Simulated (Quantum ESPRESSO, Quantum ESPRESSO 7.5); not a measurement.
## 2H-WTe2, 1 layer, stepped through biaxial strain

Aim: how the results for 2H-WTe2, 1 layer change with biaxial strain.

Method: plane-wave DFT, PBE, GBRV ultrasoft pseudopotentials, in Quantum ESPRESSO 7.5.

## (1) The starting structure

The cell holds 3 atoms: 2 Te and 1 W. Its edges and angles: a = 3.550 Å, b = 3.550 Å, c = 18.984 Å, α = 90.0°, β = 90.0°, γ = 120.0°. It derives from WTe2. Vacuum lies along c.

Set-up: Cell and atoms are first relaxed; each strained cell is then held and the atoms relax in it. A periodic run with 15 Å of vacuum in the starting cell gives the vacuum levels, and bands follow along a path.

Members -2, -1, 0, 1 and 2 took the same steps and show in the table alone.

## (2) Variable-cell relaxation of the reference

What the set-up leaves free in this member is relaxed.

Contents of ref.relax.in:

```
&control
  prefix = 'ref.relax'
  outdir = './out'
  pseudo_dir = './pseudo'
  nstep = 80
  forc_conv_thr = 0.0004
  calculation = 'vc-relax'
  etot_conv_thr = 1e-06
/
&system
  ibrav = 0
  nat = 3
  ntyp = 2
  ecutwfc = 50
  ecutrho = 250
  occupations = 'smearing'
  smearing = 'fd'
  degauss = 0.004
/
&electrons
  conv_thr = 1e-09
  mixing_beta = 0.4
  electron_maxstep = 120
  mixing_mode = 'plain'
/
&ions
/
&cell
  cell_dofree = '2Dxy'
  press_conv_thr = 0.3
/
ATOMIC_SPECIES
  Te  127.6000  te_pbe_v1.uspp.F.UPF
  W   183.8400  w_pbe_v1.2.uspp.F.UPF
CELL_PARAMETERS angstrom
  3.55000000000000 0.00000000000000 0.00000000000000
  -1.77500000000000 3.07439018343476 0.00000000000000
  0.00000000000000 0.00000000000000 18.98363184376602
ATOMIC_POSITIONS crystal
  Te  0.333333333300 0.666666666700 0.395077193960
  W   0.000000000000 0.000000000000 0.500000000000
  Te  0.333333333300 0.666666666700 0.604922806040
K_POINTS automatic
  12 12 1 0 0 0
```

Run with:

```console
$ OMP_NUM_THREADS=1 mpirun -n 4 pw.x -nk 4 -in ref.relax.in > ref.relax.out
```

Log:

```text
Program PWSCF v.7.5 starts
[citation notice left out]

     Parallel version (MPI & OpenMP), running on       4 processor cores
     Number of MPI processes:                 4
     Threads/MPI process:                     1

     MPI processes distributed on     1 nodes
[...]
Current dimensions of program PWSCF are:
     Max number of different atomic species (ntypx) = 10
     Max number of k-points (npk) =  40000
     Max angular momentum in pseudopotentials (lmaxx) =  4
     Message from routine setup:
     using ibrav=0 with symmetry is DISCOURAGED, use correct ibrav instead

     K-points division:     npool     =       4
     Subspace diagonalization in iterative solution of the eigenvalue problem:
     a serial algorithm will be used

     G-vector sticks info
     --------------------
     sticks:   dense  smooth     PW     G-vecs:    dense   smooth      PW
     Sum         769     613    187                93277    66605   10773

     Using Slab Decomposition

     bravais-lattice index     =            0
     lattice parameter (alat)  =       6.7085  a.u.
     unit-cell volume          =    1398.1805 (a.u.)^3
     number of atoms/cell      =            3
     number of atomic types    =            2
     number of electrons       =        26.00
     number of Kohn-Sham states=           17
     kinetic-energy cutoff     =      50.0000  Ry
     charge density cutoff     =     250.0000  Ry
     scf convergence threshold =      1.0E-09
     mixing beta               =       0.4000
     number of iterations used =            8  plain     mixing
     energy convergence thresh.=      1.0E-06
     force convergence thresh. =      4.0E-04
     press convergence thresh. =      3.0E-01
     Exchange-correlation= SLA  PW   PBE  PBE
                           (   1   4   3   4   0   0   0)
     nstep                     =           80

     celldm(1)=   6.708528  celldm(2)=   0.000000  celldm(3)=   0.000000
     celldm(4)=   0.000000  celldm(5)=   0.000000  celldm(6)=   0.000000

     crystal axes: (cart. coord. in units of alat)
               a(1) = (   1.000000   0.000000   0.000000 )
               a(2) = (  -0.500000   0.866025   0.000000 )
               a(3) = (   0.000000   0.000000   5.347502 )

     reciprocal axes: (cart. coord. in units 2 pi/alat)
               b(1) = (  1.000000  0.577350 -0.000000 )
               b(2) = (  0.000000  1.154701  0.000000 )
               b(3) = (  0.000000 -0.000000  0.187003 )

     PseudoPot. # 1 for Te read from file:
     ./pseudo/te_pbe_v1.uspp.F.UPF
     Pseudo is Ultrasoft + core correction, Zval =  6.0
     Generated by new atomic code, or converted to UPF format
     Using radial grid of  891 points,  5 beta functions with:
                l(1) =   0
                l(2) =   0
                l(3) =   1
                l(4) =   1
                l(5) =   2
     Q(r) pseudized with  6 coefficients,  rinner =    1.800   1.800   1.800
                                                       1.800   1.800

     PseudoPot. # 2 for W  read from file:
     ./pseudo/w_pbe_v1.2.uspp.F.UPF
     Pseudo is Ultrasoft + core correction, Zval = 14.0
     Generated by new atomic code, or converted to UPF format
     Using radial grid of  923 points,  8 beta functions with:
                l(1) =   0
                l(2) =   0
                l(3) =   0
                l(4) =   1
                l(5) =   1
                l(6) =   2
                l(7) =   2
                l(8) =   3
     Q(r) pseudized with  6 coefficients,  rinner =    1.350   1.350   1.350
                                                       1.350   1.350   1.350
                                                       1.350

     atomic species   valence    mass     pseudopotential
     Te                6.00   127.60000     Te( 1.00)
     W                14.00   183.84000     W ( 1.00)

     12 Sym. Ops. (no inversion) found

   Cartesian axes

     site n.     atom                  positions (alat units)
         1        Te     tau(   1) = (  -0.0000000   0.5773503   2.1126761  )
         2        W      tau(   2) = (   0.0000000   0.0000000   2.6737510  )
         3        Te     tau(   3) = (  -0.0000000   0.5773503   3.2348259  )

     number of k points=    19  Fermi-Dirac smearing, width (Ry)=  0.0040
                       cart. coord. in units 2pi/alat
        k(    1) = (   0.0000000   0.0000000   0.0000000), wk =   0.0138889
        k(    2) = (   0.0000000   0.0962250   0.0000000), wk =   0.0833333
        k(    3) = (   0.0000000   0.1924501   0.0000000), wk =   0.0833333
        k(    4) = (   0.0000000   0.2886751   0.0000000), wk =   0.0833333
        k(    5) = (   0.0000000   0.3849002   0.0000000), wk =   0.0833333
        k(    6) = (   0.0000000   0.4811252   0.0000000), wk =   0.0833333
        k(    7) = (   0.0000000  -0.5773503   0.0000000), wk =   0.0416667
        k(    8) = (   0.0833333   0.1443376   0.0000000), wk =   0.0833333
        k(    9) = (   0.0833333   0.2405626   0.0000000), wk =   0.1666667
        k(   10) = (   0.0833333   0.3367877   0.0000000), wk =   0.1666667
[...]
k(   19) = (   0.3333333   0.5773503   0.0000000), wk =   0.0277778

     Dense  grid:    93277 G-vectors     FFT dimensions: (  36,  36, 192)

     Smooth grid:    66605 G-vectors     FFT dimensions: (  32,  32, 162)

     Estimated max dynamical RAM per process >     234.96 MB

     Estimated total dynamical RAM >     871.52 MB

     Initial potential from superposition of free atoms

     starting charge      25.8992, renormalised to      26.0000

     negative rho (up, down):  6.196E-02 0.000E+00
     Starting wfcs are   21 randomized atomic wfcs

     total cpu time spent up to now is        1.4 secs

     per-process dynamical memory:    84.3 Mb

     Self-consistent Calculation

     iteration #  1     ecut=    50.00 Ry     beta= 0.40
     Davidson diagonalization with overlap
     ethr =  1.00E-02,  avg # of iterations =  2.0

     Threshold (ethr) on eigenvalues was too large:
     Diagonalizing with lowered threshold

     Davidson diagonalization with overlap
     ethr =  5.40E-04,  avg # of iterations =  1.6

     negative rho (up, down):  6.404E-02 0.000E+00

     total cpu time spent up to now is        3.5 secs

     total energy              =    -212.07348356 Ry
     estimated scf accuracy    <       0.15596245 Ry

     iteration #  2     ecut=    50.00 Ry     beta= 0.40
[...]
negative rho (up, down):  6.419E-02 0.000E+00

[...]
enthalpy           old  =    -212.1222073928 Ry
     enthalpy           new  =    -212.1326705524 Ry

     CASE: enthalpy          _new < enthalpy          _old

     new trust radius        =       0.0803963829 bohr
     new conv_thr            =       0.0000000010 Ry

     new unit-cell volume =   1381.45903 a.u.^3 (   204.71111 Ang^3 )
     density =      3.56133 g/cm^3

CELL_PARAMETERS (angstrom)
   3.528708121   0.000000000   0.000000000
  -1.764354060   3.055950875   0.000000000
   0.000000000   0.000000000  18.983631844

ATOMIC_POSITIONS (crystal)
Te               0.3333333333        0.6666666667        0.3993556291
W                0.0000000000        0.0000000000        0.5000000000
Te               0.3333333333        0.6666666667        0.6006443709

[...]
NEW-OLD atomic charge density approx. for the potential
     New effective cutoffs (rho, wfc):  252.84   50.60

     negative rho (up, down):  6.709E-02 0.000E+00

     total cpu time spent up to now is       32.7 secs

     per-process dynamical memory:    91.6 Mb

     Self-consistent Calculation

     iteration #  1     ecut=    50.00 Ry     beta= 0.40
     Davidson diagonalization with overlap
     ethr =  1.00E-06,  avg # of iterations =  7.2

     negative rho (up, down):  6.709E-02 0.000E+00

     total cpu time spent up to now is       34.9 secs

     total energy              =    -212.14021665 Ry
     estimated scf accuracy    <       0.00156548 Ry

[...]
iteration #  8     ecut=    50.00 Ry     beta= 0.40
[...]
negative rho (up, down):  6.709E-02 0.000E+00

[...]
End of self-consistent calculation

[...]
the Fermi energy is     1.4982 ev

!    total energy              =    -212.14083421 Ry
     estimated scf accuracy    <          9.7E-10 Ry
     smearing contrib. (-TS)   =      -0.00000037 Ry
     internal energy E=F+TS    =    -212.14083384 Ry

     The total energy is F=E-TS. E is the sum of the following terms:
     one-electron contribution =    -769.03183622 Ry
     hartree contribution      =     385.37705545 Ry
     xc contribution           =     -70.05738481 Ry
     ewald contribution        =     241.57133173 Ry

     convergence has been achieved in   8 iterations

     negative rho (up, down):  6.709E-02 0.000E+00

     Forces acting on atoms (cartesian axes, Ry/au):

     atom    1 type  1   force =     0.00000000    0.00000000    0.03785726
     atom    2 type  2   force =     0.00000000    0.00000000    0.00000000
     atom    3 type  1   force =     0.00000000    0.00000000   -0.03785726

     Total force =     0.053538     Total SCF correction =     0.000069

     Computing stress (Cartesian axis) and pressure

     negative rho (up, down):  6.709E-02 0.000E+00
          total   stress  (Ry/bohr**3)                   (kbar)     P=      -13.12
  -0.00003323  -0.00000000  -0.00000000           -4.89       -0.00       -0.00
   0.00000000  -0.00003323   0.00000000            0.00       -4.89        0.00
   0.00000000   0.00000000  -0.00020113            0.00        0.00      -29.59

     Energy error            =      8.2E-03 Ry
     Gradient error          =      3.8E-02 Ry/Bohr
     Cell gradient error     =      4.9E+00 kbar

     number of scf cycles    =   3
     number of bfgs steps    =   2

     enthalpy           old  =    -212.1326705524 Ry
     enthalpy           new  =    -212.1408342102 Ry

     CASE: enthalpy          _new < enthalpy          _old

     new trust radius        =       0.1205945744 bohr
     new conv_thr            =       0.0000000009 Ry

     new unit-cell volume =   1372.75275 a.u.^3 (   203.42097 Ang^3 )
     density =      3.58391 g/cm^3

CELL_PARAMETERS (angstrom)
   3.517571177   0.000000000   0.000000000
  -1.758785589   3.046305999   0.000000000
   0.000000000   0.000000000  18.983631844

ATOMIC_POSITIONS (crystal)
Te               0.3333333333        0.6666666667        0.4027172567
W                0.0000000000        0.0000000000        0.5000000000
Te               0.3333333333        0.6666666667        0.5972827433

[...]
NEW-OLD atomic charge density approx. for the potential
     New effective cutoffs (rho, wfc):  254.43   50.92

     negative rho (up, down):  6.719E-02 0.000E+00

     total cpu time spent up to now is       46.6 secs

     per-process dynamical memory:    91.6 Mb

[...]
!    total energy              =    -212.14596513 Ry
[...]
Total force =     0.005699     Total SCF correction =     0.000033
[...]
number of bfgs steps    =   3
[...]
new trust radius        =       0.0116574202 bohr
[...]
!    total energy              =    -212.14616564 Ry
[...]
Total force =     0.002099     Total SCF correction =     0.000017
[...]
number of bfgs steps    =   4
[...]
new trust radius        =       0.0128231622 bohr
[...]
!    total energy              =    -212.14640086 Ry
[...]
Total force =     0.000233     Total SCF correction =     0.000004
[...]
number of bfgs steps    =   5
[...]
new trust radius        =       0.0192347433 bohr
[...]
!    total energy              =    -212.14667921 Ry
[...]
Total force =     0.000825     Total SCF correction =     0.000004
[...]
number of bfgs steps    =   6
[...]
new trust radius        =       0.0288521150 bohr
[...]
!    total energy              =    -212.14695927 Ry
[...]
Total force =     0.001222     Total SCF correction =     0.000003
[...]
number of bfgs steps    =   7
[...]
new trust radius        =       0.0349646560 bohr
[...]
!    total energy              =    -212.14708519 Ry
[...]
Total force =     0.000699     Total SCF correction =     0.000001
[...]
number of bfgs steps    =   8
[...]
new trust radius        =       0.0011278473 bohr
[...]
!    total energy              =    -212.14708602 Ry
[...]
Total force =     0.000252     Total SCF correction =     0.000001
[...]
Self-consistent Calculation

     iteration #  1     ecut=    50.00 Ry     beta= 0.40
     Davidson diagonalization with overlap
     ethr =  1.00E-06,  avg # of iterations = 12.8

     negative rho (up, down):  6.371E-02 0.000E+00

     total cpu time spent up to now is      148.1 secs

     total energy              =    -212.10303222 Ry
     estimated scf accuracy    <       0.14772552 Ry

[...]
iteration # 14     ecut=    50.00 Ry     beta= 0.40
[...]
negative rho (up, down):  6.660E-02 0.000E+00

[...]
End of self-consistent calculation

          k = 0.0000 0.0000 0.0000 (  8427 PWs)   bands (ev):

   -73.2899 -37.4845 -37.4468 -37.4468 -12.2295 -11.0891  -4.8213  -1.2365
    -1.0647  -1.0647  -0.1671  -0.1671   0.2584   3.7319   3.7319   3.9746
     3.9746

          k =-0.0000 0.0958 0.0000 (  8455 PWs)   bands (ev):

   -73.2897 -37.4834 -37.4531 -37.4483 -12.1313 -11.0248  -4.7073  -1.3800
    -1.3366  -0.9847  -0.3136  -0.1723   0.2480   3.3910   3.4123   3.7816
     3.8540

          k =-0.0000 0.1915 0.0000 (  8463 PWs)   bands (ev):

   -73.2892 -37.4802 -37.4700 -37.4525 -11.8460 -10.8389  -4.3835  -2.0364
    -1.7589  -0.7606  -0.6632  -0.3475   0.1502   2.6626   3.0018   3.3501
     4.1180

          k =-0.0000 0.2873 0.0000 (  8473 PWs)   bands (ev):

   -73.2884 -37.4931 -37.4757 -37.4581 -11.4047 -10.5553  -3.
[key lines of the parts left out:]
total energy              =    -212.14713539 Ry
the Fermi energy is     1.2963 ev
convergence has been achieved in   6 iterations
```

Elapsed: 2.8 min, on 4 MPI ranks of Arm Neoverse V2, shared host; peak memory 1 GiB; 11 min of CPU time.

The steps of the relaxation:

| step | energy less that of the first step (eV) | largest force (eV/Å) | volume (Å³) |
| --- | --- | --- | --- |
| 1 | 0.0000 | 1.8792 | 207.19 |
| 2 | -0.1424 | 1.4755 | 205.90 |
| 3 | -0.2534 | 0.9733 | 204.71 |
| 4 | -0.3232 | 0.1036 | 203.42 |
| 5 | -0.3260 | 0.0382 | 203.84 |
| 6 | -0.3292 | 0.0042 | 204.55 |
| 7 | -0.3330 | 0.0150 | 205.61 |
| 8 | -0.3368 | 0.0222 | 207.20 |
| 9 | -0.3385 | 0.0127 | 209.15 |
| 10 | -0.3385 | 0.0046 | 209.21 |
| 11 | -0.3392 | 0.0046 | 209.21 |

| cell as run | before | after | change |
| --- | --- | --- | --- |
| a (Å) | 3.550 | 3.567 | +0.5 % |
| b (Å) | 3.550 | 3.567 | +0.5 % |

The atoms that moved most (Å, along periodic axes as changes of fractional coordinates times the final cell, across vacuum about the mean position):

| atom | dx | dy | dz | length |
| --- | --- | --- | --- | --- |
| Te3 | 0.000 | 0.000 | -0.173 | 0.173 |
| Te1 | 0.000 | 0.000 | 0.173 | 0.173 |

Final coordinates:

```cif
data_structure
_symmetry_space_group_name_H-M 'P 1'
_symmetry_Int_Tables_number 1
_cell_length_a 3.5673
_cell_length_b 3.5673
_cell_length_c 18.9836
_cell_angle_alpha 90.000
_cell_angle_beta 90.000
_cell_angle_gamma 120.000
_cell_volume 209.21
loop_
_atom_site_label
_atom_site_type_symbol
_atom_site_fract_x
_atom_site_fract_y
_atom_site_fract_z
_atom_site_occupancy
Te1 Te 0.33333 0.66667 0.40420 1
W2 W 0.00000 0.00000 0.50000 1
Te3 Te 0.33333 0.66667 0.59580 1
```

 The last row is no step: it is a fresh SCF in the final cell with a new plane-wave basis, -1 meV from the row before.

Numbers from this step:

| Item | Value |
| --- | --- |
| free energy | -2886.4088 eV |
| Fermi energy | 1.296 eV |

(Part 1 of 6 ends here.)

[Logs are printed without paths, hosts, clocks, repeated set-up lines and the standing remarks that a program may print on its own settings, such as how far it seeks lower states.]

[Hosts, paths, dates, database ids (printed as entryN), source tags and the programs' standing remarks are cut or masked in the printed files.]

[Maps of the electrostatic potential energy from the unnamed code leave out the sawtooth potential of an applied field or a dipole correction, so their vacuum need not be flat; planar profiles and work functions include it.]
